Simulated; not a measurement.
# Se on Mo(110): change of the work function, part 2 of 5

How does Se on the longbridge site change the work function of Mo(110) as the layer fills?

Plane-wave DFT, PBE, built-in PAW (the session's first sound run).

So far, work function, upper face (eV): step 2 (the clean slab) 4.60.

## (3) Adsorbate added, k-mesh 4×4×1, coverage 0.111 ML

System of this step: Se/Mo(110). The cell holds 37 atoms: 36 Mo and 1 Se. Cell: a = 8.184 Å, b = 8.184 Å, c = 27.031 Å, α = 90.0°, β = 90.0°, γ = 70.5°. Vacuum lies along c.

The clean slab as it ended is repeated in the plane and the adsorbate is set on one face; the cell's size fixes the coverage, and the k-mesh shrinks with it to keep the sampling density about even. Adsorbate and upper layers relax, since the dipole depends on the height.

File input.yaml:

```yaml
crystal:
  lattice:
    - [6.6821590821, -4.725, 0.0]
    - [6.6821590821, 4.725, 0.0]
    - [0.0, 0.0, 27.0307508342]
  atoms:
    - { symbol: Mo, position: [0.0, 0.0, 0.3329541253] }
    - { symbol: Mo, position: [0.1666666667, 0.1666666667, 0.4153560672] }
    - { symbol: Mo, position: [0.0, 0.0, 0.4985805316] }
    - { symbol: Mo, position: [0.1666666667, 0.1666666667, 0.5779772061] }
    - { symbol: Mo, position: [0.0, 0.3333333333, 0.3329541253] }
    - { symbol: Mo, position: [0.1666666667, 0.5, 0.4153560672] }
    - { symbol: Mo, position: [0.0, 0.3333333333, 0.4985805316] }
    - { symbol: Mo, position: [0.1666666667, 0.5, 0.5779772061] }
    - { symbol: Mo, position: [0.0, 0.6666666667, 0.3329541253] }
    - { symbol: Mo, position: [0.1666666667, 0.8333333333, 0.4153560672] }
    - { symbol: Mo, position: [0.0, 0.6666666667, 0.4985805316] }
    - { symbol: Mo, position: [0.1666666667, 0.8333333333, 0.5779772061] }
    - { symbol: Mo, position: [0.3333333333, 0.0, 0.3329541253] }
    - { symbol: Mo, position: [0.5, 0.1666666667, 0.4153560672] }
    - { symbol: Mo, position: [0.3333333333, 0.0, 0.4985805316] }
    - { symbol: Mo, position: [0.5, 0.1666666667, 0.5779772061] }
    - { symbol: Mo, position: [0.3333333333, 0.3333333333, 0.3329541253] }
    - { symbol: Mo, position: [0.5, 0.5, 0.4153560672] }
    - { symbol: Mo, position: [0.3333333333, 0.3333333333, 0.4985805316] }
    - { symbol: Mo, position: [0.5, 0.5, 0.5779772061] }
    - { symbol: Mo, position: [0.3333333333, 0.6666666667, 0.3329541253] }
    - { symbol: Mo, position: [0.5, 0.8333333333, 0.4153560672] }
    - { symbol: Mo, position: [0.3333333333, 0.6666666667, 0.4985805316] }
    - { symbol: Mo, position: [0.5, 0.8333333333, 0.5779772061] }
    - { symbol: Mo, position: [0.6666666667, 0.0, 0.3329541253] }
    - { symbol: Mo, position: [0.8333333333, 0.1666666667, 0.4153560672] }
    - { symbol: Mo, position: [0.6666666667, 0.0, 0.4985805316] }
    - { symbol: Mo, position: [0.8333333333, 0.1666666667, 0.5779772061] }
    - { symbol: Mo, position: [0.6666666667, 0.3333333333, 0.3329541253] }
    - { symbol: Mo, position: [0.8333333333, 0.5, 0.4153560672] }
    - { symbol: Mo, position: [0.6666666667, 0.3333333333, 0.4985805316] }
    - { symbol: Mo, position: [0.8333333333, 0.5, 0.5779772061] }
    - { symbol: Mo, position: [0.6666666667, 0.6666666667, 0.3329541253] }
    - { symbol: Mo, position: [0.8333333333, 0.8333333333, 0.4153560672] }
    - { symbol: Mo, position: [0.6666666667, 0.6666666667, 0.4985805316] }
    - { symbol: Mo, position: [0.8333333333, 0.8333333333, 0.5779772061] }
    - { symbol: Se, position: [0.0, 0.0, 0.6670458747] }
kpoints:
  mp_grid: { grid: [4, 4, 1] }
hamiltonian:
  xc: pbe
scf:
  occupations: { method: fermi_dirac, width: 0.1 }
  convergence: { dr2_threshold: 1.0e-08 }
efield:
  axis: 3
  dipole_correction: true
  ramp_position: 0.97
  ramp_width: 0.06
relax:
  f_tol: 0.02
  max_steps: 60
  constraints:
    - { sites: [0, 1, 4, 5, 8, 9, 12, 13, 16, 17, 20, 21, 24, 25, 28, 29, 32, 33] }
output:
  bader: true
  write_potential: true
  write_density: true
  volumetric_format: npy
```

Command:

```
$ dft run input.yaml --threads 4 --pin off --max-ram 12288MiB --backend cpu --events-out ev --progress --plain --runs-dir out
```

Numbers of over 12 decimals in the logs are rounded to 6 here.

Output:

```text
[...]
Crystal: 37 atoms, lattice volume = 1706.895 Å³
Basis set: ecut = 420 eV, 33383 PW (Γ), exchange–correlation on 120×120×384 points (8 copies of the dense FFT grid, shifted against one another)
Bands: 312, of which v1, the nominal top of the filled ones, is band 260 counted from 1 (259 counted from 0)
Symmetry: 4 space group operations
[...]
k-points: 7 of 16
[...]
SCF iter   1: F=—  HF=-183866.047984 eV  |F-HF|=—  |Δ(HF+E_count)|=         —  Δρ=3.77e-3  dr2=1.10e0  ethr=1.77e-3  p=-0.006 e·Å  D=-5.85e-4 V/Å  ΔV_dip=0.02 eV  dr2_dipole=2.60e-2  V_vac-E_F(+/−)=4.84/4.83 eV  ⟨swp⟩=10.0  Hψ=11073  notcnv=0
[...]
SCF iter  10: F=-183866.008939 eV  HF=-183866.008939 eV  |F-HF|=1.49e-8  |Δ(HF+E_count)|=   5.64e-8  Δρ=3.16e-7  dr2=2.79e-9  ethr=1.92e-12  p=-0.087 e·Å  D=-9.25e-3 V/Å  ΔV_dip=0.25 eV  dr2_dipole=6.24e-13  V_vac-E_F(+/−)=4.92/4.67 eV  ⟨swp⟩=10.9  Hψ=15183  notcnv=0
SCF 1 converged in 10 iterations: F = -183866.008939 eV  dr2 = 2.79e-9
[...]
relax step   1: F+E_penalty+E_count = -183866.00893860 eV  Δ(F+E_penalty+E_count) = +0.000e0 eV  max|allowed force component| = 3.047e0 eV/Å  Δτ_max = 0.0000 Å  (10 SCF iters, accepted)
[...]
SCF iter  10: F=-183866.683508 eV  HF=-183866.683508 eV  |F-HF|=7.86e-9  |Δ(HF+E_count)|=   2.09e-8  Δρ=2.80e-7  dr2=2.07e-9  ethr=1.92e-12  p=-0.030 e·Å  D=-3.22e-3 V/Å  ΔV_dip=0.09 eV  dr2_dipole=2.80e-12  V_vac-E_F(+/−)=4.76/4.67 eV  ⟨swp⟩=10.3  Hψ=15300  notcnv=0
SCF 2 converged in 10 iterations: F = -183866.683508 eV  dr2 = 2.07e-9
relax step   2: F+E_penalty+E_count = -183866.68350837 eV  Δ(F+E_penalty+E_count) = -6.746e-1 eV  max|allowed force component| = 1.966e0 eV/Å  Δτ_max = 0.1949 Å  (10 SCF iters, accepted)
SCF iter   1: F=—  HF=-183866.963174 eV  |F-HF|=—  |Δ(HF+E_count)|=         —  Δρ=2.13e-3  dr2=1.08e-1  ethr=3.66e-4  p=-0.030 e·Å  D=-3.22e-3 V/Å  ΔV_dip=0.09 eV  dr2_dipole=2.37e-3  V_vac-E_F(+/−)=4.76/4.67 eV  ⟨swp⟩=5.1  Hψ=4898  notcnv=0
[...]
SCF iter   9: F=-183866.944181 eV  HF=-183866.944181 eV  |F-HF|=1.79e-8  |Δ(HF+E_count)|=   3.82e-8  Δρ=3.67e-7  dr2=5.09e-9  ethr=1.92e-12  p=0.009 e·Å  D=9.87e-4 V/Å  ΔV_dip=-0.03 eV  dr2_dipole=1.06e-10  V_vac-E_F(+/−)=4.65/4.68 eV  ⟨swp⟩=10.9  Hψ=15702  notcnv=0
SCF 3 converged in 9 iterations: F = -183866.944181 eV  dr2 = 5.09e-9
relax step   3: F+E_penalty+E_count = -183866.94418106 eV  Δ(F+E_penalty+E_count) = -2.607e-1 eV  max|allowed force component| = 3.874e-1 eV/Å  Δτ_max = 0.1938 Å  (9 SCF iters, accepted)
[...]
relax step   4: F+E_penalty+E_count = -183866.98039462 eV  Δ(F+E_penalty+E_count) = -3.621e-2 eV  max|allowed force component| = 1.853e-1 eV/Å  Δτ_max = 0.1167 Å  (9 SCF iters, accepted)
[...]
relax step   5: F+E_penalty+E_count = -183866.99123082 eV  Δ(F+E_penalty+E_count) = -1.084e-2 eV  max|allowed force component| = 2.637e-2 eV/Å  Δτ_max = 0.0257 Å  (8 SCF iters, accepted)
SCF iter   1: F=—  HF=-183866.988624 eV  |F-HF|=—  |Δ(HF+E_count)|=         —  Δρ=1.81e-4  dr2=1.09e-3  ethr=1.30e-6  p=0.018 e·Å  D=1.90e-3 V/Å  ΔV_dip=-0.05 eV  dr2_dipole=8.26e-5  V_vac-E_F(+/−)=4.63/4.68 eV  ⟨swp⟩=2.0  Hψ=3457  notcnv=0
[...]
SCF iter   7: F=-183866.991444 eV  HF=-183866.991444 eV  |F-HF|=5.41e-9  |Δ(HF+E_count)|=   3.50e-8  Δρ=2.61e-7  dr2=2.55e-9  ethr=1.92e-12  p=0.018 e·Å  D=1.90e-3 V/Å  ΔV_dip=-0.05 eV  dr2_dipole=1.36e-10  V_vac-E_F(+/−)=4.63/4.68 eV  ⟨swp⟩=10.3  Hψ=14181  notcnv=0
SCF 6 converged in 7 iterations: F = -183866.991444 eV  dr2 = 2.55e-9
relax step   6: F+E_penalty+E_count = -183866.99144407 eV  Δ(F+E_penalty+E_count) = -2.133e-4 eV  max|allowed force component| = 1.184e-2 eV/Å  Δτ_max = 0.0050 Å  (7 SCF iters, accepted)
NSCF: frozen V_eff on 7 k-points
[...]
WARN: The input density's exchange-correlation potential varies sharply where the density is thin. Do not read a vacuum level from v_tot or v_xc, or from such a field of the output density. On a cell that repeats whose density bears no net charge and no dipole along the vacuum's axis use v_es (v_loc + v_h of the components); under efield.dipole_correction with no amplitude use v_es + v_field, which holds any external [...]
SCF converged after 7 iterations
Free energy (F): -183866.991444 eV
[...]
Internal energy: -183865.967874 eV  (E = F + TS)
E sigma→0 (E₀):  -183866.479659 eV
Entropy (-TS):   -1.023571 eV (-27.664 meV/atom)
Fermi energy:    4.109257 eV
Dipole field:    D = 0.001903 V/Å  (p = 0.017951 e·Å, saw-weighted, corrected)
Work function:   Φ+ = 4.6294 eV   Φ− = 4.6809 eV
[...]
--- Forces (eV/Å), atoms counted from 1 ---
  atom   1  Mo     0.00000000     0.00000000     0.48734509
  atom   2  Mo    -0.03062324     0.00000000    -0.45367445
  atom   3  Mo     0.00000000     0.00000000    -0.00519353
  atom   4  Mo     0.00388609     0.00000000     0.00215932
  atom   5  Mo     0.01766813    -0.02465021     0.49385308
  atom   6  Mo    -0.12051438    -0.00279926    -0.57371844
  atom   7  Mo     0.00242840     0.00367738    -0.00153604
  atom   8  Mo    -0.00094969     0.00144874    -0.00010295
  atom   9  Mo    -0.01766813     0.02465021     0.49385308
  atom  10  Mo     0.00000000     0.01706698    -0.43195402
  atom  11  Mo    -0.00242840    -0.00367738    -0.00153604
  atom  12  Mo     0.00000000    -0.00504772     0.00182689
  atom  13  Mo     0.01766813     0.02465021     0.49385308
  atom  14  Mo    -0.12051438     0.00279926    -0.57371844
  atom  15  Mo     0.00242840    -0.00367738    -0.00153604
  atom  16  Mo    -0.00094969    -0.00144874    -0.00010295
  atom  17  Mo     0.01768454     0.00000000     0.52437442
  atom  18  Mo     0.00000000     0.00000000    -0.43633885
  atom  19  Mo     0.00221508     0.00000000    -0.00012215
  atom  20  Mo     0.00000000     0.00000000    -0.01184189
  atom  21  Mo     0.00000000     0.04017997     0.49956733
  atom  22  Mo     0.12051438    -0.00279926    -0.57371844
  atom  23  Mo     0.00000000     0.00258157     0.00216016
  atom  24  Mo     0.00094969     0.00144874    -0.00010295
  atom  25  Mo    -0.01766813    -0.02465021     0.49385308
  atom  26  Mo     0.00000000    -0.01706698    -0.43195402
  atom  27  Mo    -0.00242840     0.00367738    -0.00153604
  atom  28  Mo     0.00000000     0.00504772     0.00182689
  atom  29  Mo     0.00000000    -0.04017997     0.49956733
  atom  30  Mo     0.12051438     0.00279926    -0.57371844
  atom  31  Mo     0.00000000    -0.00258157     0.00216016
  atom  32  Mo     0.00094969    -0.00144874    -0.00010295
  atom  33  Mo    -0.01768454     0.00000000     0.52437442
  atom  34  Mo     0.03062324     0.00000000    -0.45367445
  atom  35  Mo    -0.00221508     0.00000000    -0.00012215
  atom  36  Mo    -0.00388609     0.00000000     0.00215932
  atom  37  Se     0.00000000     0.00000000     0.00336834
  max |Σ_I F_I| component: 3.29e-6 eV/Å
--- Band table (eV; the first three rows and the last of 7) ---
  k-point 0: bands = [... 256 lower, 4.0025, 4.0800, 4.1798, 4.2508, 4.4161, 4.4192, 4.4781, 4.6233, ... 48 higher]
  k-point 1: bands = [... 256 lower, 4.0139, 4.0299, 4.2250, 4.2988, 4.3644, 4.4179, 4.4518, 4.4946, ... 48 higher]
  k-point 2: bands = [... 256 lower, 4.0196, 4.0380, 4.0973, 4.1213, 4.1686, 4.2366, 4.3210, 4.4011, ... 48 higher]
  k-point 6: bands = [... 256 lower, 3.6029, 3.6256, 3.6378, 3.6813, 3.6887, 3.8129, 3.8930, 3.9317, ... 48 higher]
--- Relaxed structure (6 steps of the walk, 6 accepted, 0 SCFs on fresh bases) ---
  F+E_penalty+E_count = -183866.99144407 eV   max|allowed force component| = 1.184e-2 eV/Å
  atoms:
    - { symbol: Mo, position: [0.0, 0.0, 0.332954] }
    - { symbol: Mo, position: [0.1666666667, 0.1666666667, 0.415356] }
    - { symbol: Mo, position: [0.0, 0.0, 0.498339] }
    - { symbol: Mo, position: [0.165025, 0.165025, 0.580969] }
    - { symbol: Mo, position: [2.7755575615628914e-17, 0.333333, 0.332954] }
    - { symbol: Mo, position: [0.166667, 0.5, 0.415356] }
    - { symbol: Mo, position: [-0.00109797, 0.332797, 0.499149] }
    - { symbol: Mo, position: [0.165368, 0.497428, 0.578039] }
    - { symbol: Mo, position: [0.0, 0.6666666667, 0.332954] }
    - { symbol: Mo, position: [0.166667, 0.8333333333, 0.415356] }
    - { symbol: Mo, position: [0.00109797, 0.667203, 0.499149] }
    - { symbol: Mo, position: [0.174904, 0.825096, 0.578156] }
    - { symbol: Mo, position: [0.333333, 2.7755575615628914e-17, 0.332954] }
    - { symbol: Mo, position: [0.5, 0.166667, 0.415356] }
    - { symbol: Mo, position: [0.332797, -0.00109797, 0.499149] }
    - { symbol: Mo, position: [0.497428, 0.165368, 0.578039] }
    - { symbol: Mo, position: [0.333333, 0.333333, 0.332954] }
    - { symbol: Mo, position: [0.5, 0.5, 0.415356] }
    - { symbol: Mo, position: [0.331730, 0.331730, 0.498888] }
    - { symbol: Mo, position: [0.5, 0.5, 0.576358] }
    - { symbol: Mo, position: [0.3333333333, 0.666667, 0.332954] }
    - { symbol: Mo, position: [0.500000, 0.833333, 0.415356] }
    - { symbol: Mo, position: [0.336088, 0.663912, 0.496980] }
    - { symbol: Mo, position: [0.502572, 0.834632, 0.578039] }
    - { symbol: Mo, position: [0.6666666667, 0.0, 0.332954] }
    - { symbol: Mo, position: [0.8333333333, 0.166667, 0.415356] }
    - { symbol: Mo, position: [0.667203, 0.00109797, 0.499149] }
    - { symbol: Mo, position: [0.825096, 0.174904, 0.578156] }
    - { symbol: Mo, position: [0.666667, 0.3333333333, 0.332954] }
    - { symbol: Mo, position: [0.833333, 0.500000, 0.415356] }
    - { symbol: Mo, position: [0.663912, 0.336088, 0.496980] }
    - { symbol: Mo, position: [0.834632, 0.502572, 0.578039] }
    - { symbol: Mo, position: [0.6666666667, 0.6666666667, 0.332954] }
    - { symbol: Mo, position: [0.8333333333, 0.8333333333, 0.415356] }
    - { symbol: Mo, position: [0.668270, 0.668270, 0.498888] }
    - { symbol: Mo, position: [0.834975, 0.834975, 0.580969] }
    - { symbol: Se, position: [0.0, 0.0, 0.649199] }
--- Bader charges: 37 sites ---
  site symbol  charge [e]  shift [e]
     0     Mo     -0.0552     0.0000
     1     Mo      0.0518     0.0000
     2     Mo      0.0488     0.0000
     3     Mo      0.1059     0.0000
     4     Mo     -0.0524     0.0000
     5     Mo      0.0470     0.0000
     6     Mo      0.0636     0.0000
     7     Mo     -0.0403     0.0000
     8     Mo     -0.0524     0.0000
     9     Mo      0.0501     0.0000
    10     Mo      0.0636     0.0000
    11     Mo      0.1102     0.0002
    12     Mo     -0.0524     0.0000
    13     Mo      0.0470     0.0000
    14     Mo      0.0636     0.0000
    15     Mo     -0.0403     0.0000
    16     Mo     -0.0525     0.0000
    17     Mo      0.0504     0.0000
    18     Mo      0.0604     0.0000
    19     Mo     -0.0329     0.0000
    20     Mo     -0.0553     0.0000
    21     Mo      0.0470     0.0000
    22     Mo      0.0343     0.0001
    23     Mo     -0.0403     0.0000
    24     Mo     -0.0524     0.0000
    25     Mo      0.0501     0.0000
    26     Mo      0.0636     0.0000
    27     Mo      0.1102     0.0002
    28     Mo     -0.0553     0.0000
    29     Mo      0.0470     0.0000
    30     Mo      0.0343     0.0001
    31     Mo     -0.0403     0.0000
    32     Mo     -0.0525     0.0000
    33     Mo      0.0518     0.0000
    34     Mo      0.0604     0.0000
    35     Mo      0.1059     0.0000
    36     Se     -0.6930     0.0004
  estimated error of the sums over rays = 6.8e-4 e
```

It took 17 min on 4 threads of Arm Neoverse V2, shared host; peak memory 9.7 GiB.

Step by step:

```tsv
step	energy less that of the first step (eV)	largest force component (eV/Å)
1	0.0000	3.0469
2	-0.6746	1.9665
3	-0.9352	0.3874
4	-0.9715	0.1853
5	-0.9823	0.0264
6	-0.9825	0.0118
```

The run keeps the 4 symmetry operations that it works with, so distortions that break them were not tested.

The atoms that moved most (Å):

```tsv
atom	dx	dy	dz	length
Se37	0.000	0.000	-0.482	0.482
Mo4	-0.022	0.000	0.081	0.084
Mo36	0.022	0.000	0.081	0.084
Mo12	0.000	-0.078	0.005	0.078
Mo28	0.000	0.078	0.005	0.078
Mo23	0.000	-0.026	-0.043	0.050
Mo31	0.000	0.026	-0.043	0.050
Mo20	0.000	0.000	-0.044	0.044
```

Final coordinates:

```cif
data_structure
_symmetry_space_group_name_H-M 'P 1'
_symmetry_Int_Tables_number 1
_cell_length_a 8.1839
_cell_length_b 8.1839
_cell_length_c 27.0308
_cell_angle_alpha 90.000
_cell_angle_beta 90.000
_cell_angle_gamma 70.529
_cell_volume 1706.89
loop_
_atom_site_label
_atom_site_type_symbol
_atom_site_fract_x
_atom_site_fract_y
_atom_site_fract_z
_atom_site_occupancy
Mo1 Mo 0.00000 0.00000 0.33295 1
Mo2 Mo 0.16667 0.16667 0.41536 1
Mo3 Mo 0.00000 0.00000 0.49834 1
Mo4 Mo 0.16502 0.16502 0.58097 1
Mo5 Mo 0.00000 0.33333 0.33295 1
Mo6 Mo 0.16667 0.50000 0.41536 1
Mo7 Mo 0.99890 0.33280 0.49915 1
Mo8 Mo 0.16537 0.49743 0.57804 1
Mo9 Mo 0.00000 0.66667 0.33295 1
Mo10 Mo 0.16667 0.83333 0.41536 1
Mo11 Mo 0.00110 0.66720 0.49915 1
Mo12 Mo 0.17490 0.82510 0.57816 1
Mo13 Mo 0.33333 0.00000 0.33295 1
Mo14 Mo 0.50000 0.16667 0.41536 1
Mo15 Mo 0.33280 0.99890 0.49915 1
Mo16 Mo 0.49743 0.16537 0.57804 1
Mo17 Mo 0.33333 0.33333 0.33295 1
Mo18 Mo 0.50000 0.50000 0.41536 1
Mo19 Mo 0.33173 0.33173 0.49889 1
Mo20 Mo 0.50000 0.50000 0.57636 1
Mo21 Mo 0.33333 0.66667 0.33295 1
Mo22 Mo 0.50000 0.83333 0.41536 1
Mo23 Mo 0.33609 0.66391 0.49698 1
Mo24 Mo 0.50257 0.83463 0.57804 1
Mo25 Mo 0.66667 0.00000 0.33295 1
Mo26 Mo 0.83333 0.16667 0.41536 1
Mo27 Mo 0.66720 0.00110 0.49915 1
Mo28 Mo 0.82510 0.17490 0.57816 1
Mo29 Mo 0.66667 0.33333 0.33295 1
Mo30 Mo 0.83333 0.50000 0.41536 1
Mo31 Mo 0.66391 0.33609 0.49698 1
Mo32 Mo 0.83463 0.50257 0.57804 1
Mo33 Mo 0.66667 0.66667 0.33295 1
Mo34 Mo 0.83333 0.83333 0.41536 1
Mo35 Mo 0.66827 0.66827 0.49889 1
Mo36 Mo 0.83498 0.83498 0.58097 1
Se37 Se 0.00000 0.00000 0.64920 1
```

This step gave:

| Item | Value |
| --- | --- |
| energy at zero smearing | -183866.4797 eV |
| work function, upper face | 4.629 eV |
| work function, lower face | 4.681 eV |
| dipole along the normal | 0.01795 e·Å |
| step between the vacuum levels | -0.05144 eV |

Running mean over 2.227 Å of the planar mean; the ramp of the sawtooth is left out. The electron's electrostatic potential energy less the Fermi level by z:

```tsv
z (Å)	electron's electrostatic potential energy less the Fermi level (eV)
3.5	4.68
4.0	4.68
4.5	4.68
5.0	4.67
5.5	4.64
6.0	4.54
6.5	4.22
7.0	3.18
7.5	-0.139
8.0	-5.99
8.5	-10.8
9.0	-12.4
9.5	-12.6
10.0	-12.7
10.5	-12.8
11.0	-12.9
11.5	-12.9
12.0	-12.7
12.5	-12.7
13.0	-12.8
13.5	-13.0
14.0	-13.3
14.5	-13.5
15.0	-13.2
15.5	-12.8
16.0	-11.8
16.5	-8.16
17.0	-2.46
17.5	1.59
18.0	3.13
18.5	3.81
19.0	4.24
19.5	4.52
20.0	4.60
20.5	4.62
21.0	4.63
21.5	4.63
22.0	4.63
22.5	4.63
23.0	4.63
23.5	4.63
```

The relaxation took 6 steps and lowered the energy by 0.98 eV; the largest force on the free atoms ends at 0.012 eV/Å.

The covered face has 4.63 eV, +0.03 eV against the clean one; the bare back face has moved by -0.01 eV, a measure of how thin the slab is.

[end of part 2 of 5]

[Logs are printed without paths, hosts, clocks, repeated set-up lines and the standing remarks that a program may print on its own settings, such as how far it seeks lower states.]

[Hosts, paths, dates, database ids (printed as entryN), source tags and the programs' standing remarks are cut or masked in the printed files.]

[Maps of the electrostatic potential energy from the program leave out the sawtooth potential of an applied field or a dipole correction, so their vacuum need not be flat; planar profiles and work functions include it.]
